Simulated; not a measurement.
Computed results, one entry a study.

```cif
data_ycd3no3
_symmetry_space_group_name_H-M 'P4/mmm'
_symmetry_Int_Tables_number 123
_cell_length_a 3.3735
_cell_length_b 3.3735
_cell_length_c 9.0468
_cell_angle_alpha 90.000
_cell_angle_beta 90.000
_cell_angle_gamma 90.000
_cell_volume 102.96
loop_
_atom_site_label
_atom_site_type_symbol
_atom_site_symmetry_multiplicity
_atom_site_Wyckoff_symbol
_atom_site_fract_x
_atom_site_fract_y
_atom_site_fract_z
_atom_site_occupancy
Cd1 Cd 2 h 0.50000 0.50000 0.25123 1
Cd2 Cd 1 b 0.00000 0.00000 0.50000 1
N1 N 1 c 0.50000 0.50000 0.00000 1
O1 O 2 g 0.00000 0.00000 0.25294 1
O2 O 1 d 0.50000 0.50000 0.50000 1
Y1 Y 1 a 0.00000 0.00000 0.00000 1
_calc_subject 'Lattice dynamics of (YN)1(CdO)3 [001] superlattice, started as rocksalt type'
_calc_method 'DFT LDA, scalar-relativistic, plane waves, PAW'
_calc_program 'unnamed code'
_calc_settings_of_one_run 'cutoff 420 eV, 12×12×4 k-mesh, Methfessel-Paxton occupations, smearing width 0.15 eV'
_calc_cost '3 runs, 3.2 min in all on 8 threads of Arm Neoverse V1, shared host (the runs of this entry)'
_calc_notes 'The structure was built from a prototype and need not be the compound’s stable phase. With no gap, or one that is small against the smearing, the frequencies hang on the k mesh and the smearing, most of all near Kohn anomalies. A semilocal functional can close a gap that the real compound would have, so the metallic treatment may be an artefact of the level. The starting cell was built on a prototype and not taken from a measurement, so the phase need not exist. These are harmonic frequencies at zero temperature: anharmonic shifts, linewidths and thermal expansion are left out.'
_calc_space_group_after_relaxation_within_0p01_a 'P4/mmm'
_calc_volume_per_atom '12.9 Å³'
_calc_electronic_character 'no gap on this mesh'
_calc_highest_optical_mode_at_the_zone_centre_no_lo_to_term '515 cm⁻¹'
_calc_lowest_optical_zone_centre_mode '80.0 cm⁻¹'
_calc_imaginary_modes_at_gamma_the_only_wavevector_solved 'none'
```

[Logs are printed without paths, hosts, clocks, repeated set-up lines and the standing remarks that a program may print on its own settings, such as how far it seeks lower states.]

[Hosts, paths, dates, database ids (printed as entryN), source tags and the programs' standing remarks are cut or masked in the printed files.]
